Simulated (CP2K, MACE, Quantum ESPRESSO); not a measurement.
# Antifluorite-type Na2S, size series (48 atoms) in motion: DFT against a learned potential

CP2K double zeta and MACE MPA-0 medium each move the atoms of antifluorite-type Na2S, size series (48 atoms) from one start, with a target of 300 K. Do they give the same energy flow, motion and local order?

These are calculated values.

## (1) Set-up

The cell holds 48 atoms (16 S and 32 Na), with edges of 13.08, 13.08 and 6.54 Å. Recipe: antifluorite-type Na2S (a = 6.54 Å), 2 x 2 x 1 conventional cells; every coordinate displaced by a Gaussian of 0.03 Å.

## (2) Inputs

CP2K 2026.2: Kohn-Sham DFT, PBE, GTH-PBE pseudopotentials, Gaussian and plane waves, DZVP-MOLOPT-SR-GTH, orbital transformation. Its input for the dynamics:

```
&GLOBAL
  PROJECT cell
  RUN_TYPE MD
  PRINT_LEVEL LOW
&END GLOBAL
&MOTION
  &MD
    ENSEMBLE NVT
    STEPS 217
    TIMESTEP 2.0
    TEMPERATURE 300
    &THERMOSTAT
      TYPE CSVR
      &CSVR
        TIMECON 100
      &END CSVR
    &END THERMOSTAT
  &END MD
  &PRINT
    &TRAJECTORY
    &END TRAJECTORY
    &FORCES ON
    &END FORCES
    &RESTART OFF
    &END RESTART
    &RESTART_HISTORY OFF
    &END RESTART_HISTORY
  &END PRINT
&END MOTION
&FORCE_EVAL
  METHOD QS
  &DFT
    BASIS_SET_FILE_NAME BASIS_MOLOPT
    POTENTIAL_FILE_NAME GTH_POTENTIALS
    &MGRID
      CUTOFF 960
      REL_CUTOFF 50
      NGRIDS 5
    &END MGRID
    &QS
      EPS_DEFAULT 1.0E-11
      EXTRAPOLATION ASPC
    &END QS
    &SCF
      SCF_GUESS ATOMIC
      EPS_SCF 1.0E-06
      MAX_SCF 30
      &OT
        MINIMIZER DIIS
        PRECONDITIONER FULL_ALL
        ENERGY_GAP 0.001
      &END OT
      &OUTER_SCF
        EPS_SCF 1.0E-06
        MAX_SCF 8
      &END OUTER_SCF
      &PRINT
        &RESTART OFF
        &END RESTART
        &PROGRAM_RUN_INFO
          &EACH
            MD 20
          &END EACH
        &END PROGRAM_RUN_INFO
      &END PRINT
    &END SCF
    &XC
      &XC_FUNCTIONAL PBE
      &END XC_FUNCTIONAL
    &END XC
    &PRINT
      &MULLIKEN OFF
      &END MULLIKEN
    &END PRINT
  &END DFT
  &SUBSYS
    &CELL
      A 13.08000 0.00000 0.00000
      B 0.00000 13.08000 0.00000
      C 0.00000 0.00000 6.54000
    &END CELL
    &TOPOLOGY
      COORD_FILE_NAME structure.xyz
      COORD_FILE_FORMAT XYZ
    &END TOPOLOGY
    &KIND S
      BASIS_SET DZVP-MOLOPT-SR-GTH-q6
      POTENTIAL GTH-PBE-q6
    &END KIND
    &KIND Na
      BASIS_SET DZVP-MOLOPT-SR-GTH-q9
      POTENTIAL GTH-PBE-q9
    &END KIND
  &END SUBSYS
&END FORCE_EVAL
```

Run time: 72 min. Hardware: 6 threads of Intel Xeon at 2.30GHz, shared host; peak memory 2.9 GiB; 4.2 h of CPU time.

MACE MPA-0 medium: machine-learned interatomic potential MACE MPA-0 medium, trained on PBE(+U) plane-wave data. Its input for the dynamics:

```
import numpy as np
from ase.io import read
from ase import units
from ase.md.langevin import Langevin
from ase.md.velocitydistribution import MaxwellBoltzmannDistribution
import mlip  # loads the published weights by name

atoms = read("structure.xyz")
atoms.calc = mlip.calc("mace-mpa-0-medium")
MaxwellBoltzmannDistribution(atoms, temperature_K=300, rng=np.random.default_rng(381))
dyn = Langevin(atoms, 2.0 * units.fs, temperature_K=300, friction=0.01 / units.fs, trajectory="path.traj", logfile="-", rng=np.random.default_rng(381 + 1000))
dyn.run(217)
print("finished")
```

Plane waves (Quantum ESPRESSO, PBE; plane waves, SSSP efficiency, 45/360 Ry; k-points Γ) solve the start and the last frame of CP2K double zeta; at the start the r.m.s. force component is 0.11 eV/Å.

## (3) The runs over their common span

Both are read over the first 434 fs; means are over the second half of that span, and energies are each method's own, less its value at the start. CPU times are for whole runs on a shared host and are rough.

```
           method  thermostat  time step (fs)  whole run (fs)  mean T (K)  r.m.s. swing (K)  mean potential energy (meV/atom)  last quarter less third (meV/atom)  CPU time
 CP2K double zeta        CSVR               2             434         265                22                              25.8                                 3.9     4.2 h
MACE MPA-0 medium    Langevin               2             434         280                24                              32.7                                -1.2         -
```

Sampled along the way:

```csv
time (fs),"T (K), CP2K double zeta","E (meV/atom), CP2K double zeta","T (K), MACE MPA-0 medium","E (meV/atom), MACE MPA-0 medium"
0,300,0.0,323,0.0
72,191,20.4,194,28.5
144,233,22.8,263,27.3
216,262,22.5,296,28.4
290,254,24.4,258,38.2
362,280,26.6,259,31.3
434,295,31.8,271,32.2
```

## (4) Motion and local order

Mean square displacement from the start to 434 fs, in Å², with the drift of the whole cell taken off:

```csv
method,Na,S,farthest move (Å)
CP2K double zeta,0.051,0.033,0.47
MACE MPA-0 medium,0.053,0.027,0.41
```

Bonds by one set of cutoffs taken from the start, with their mean length; rows of the runs are means over 16 frames of the second half:

```csv
geometry,Na-S (under 3.33 Å)
start,128 at 2.83 Å
CP2K double zeta,128 at 2.84 Å
MACE MPA-0 medium,128 at 2.84 Å
```

## (5) The last frame, checked with plane waves

```
energy less the start's, plane waves           : 32.6 meV/atom
energy less the start's, CP2K double zeta      : 31.8 meV/atom
r.m.s. force component, plane waves            : 0.280 eV/Å
r.m.s. difference of CP2K double zeta's forces : 0.26 eV/Å
pressure, without the kinetic term             : 1.14 GPa
Kohn-Sham gap                                  : 2.32 eV
```

## (6) What came out

Over the second half the temperature averages 265 K with CP2K double zeta and 280 K with MACE MPA-0 medium, for a target of 300 K. The potential energy stands 26 and 33 meV/atom from the start's; for a harmonic solid started at its minimum it would rise by 3kT/2 = 39 meV/atom at the target. Atoms move about as far in both (0.04 and 0.04 Å² on average).

The mean Na-S bond is 2.84 Å with CP2K double zeta and 2.84 Å with MACE MPA-0 medium, and they count 128 and 128 such bonds, from 128 at the start. From start to last frame CP2K double zeta puts the energy change at 31.8 meV/atom and plane waves at 32.6; its forces there differ by 93 % of the plane-wave r.m.s. force.

Caveats: A span of 0.43 ps shows vibrations and the first relaxation, not diffusion or slow rearrangement. The runs start with unlike random velocities and use unlike thermostats, so single moves aren't comparable, only averages. The reference samples only Γ, in a cell whose shortest periodic width is 7 Å. The plane-wave runs aren't exact: their cutoffs and mesh weren't converged further here. Where levels are smeared, the DFT runs use Fermi–Dirac occupations at 580 K (0.05 eV), and energies are free energies.

[Logs are printed without paths, hosts, clocks, repeated set-up lines and the standing remarks that a program may print on its own settings, such as how far it seeks lower states.]

[Hosts, paths, dates, database ids (printed as entryN), source tags and the programs' standing remarks are cut or masked in the printed files.]

[This study's Quantum ESPRESSO runs used version 7.5.]
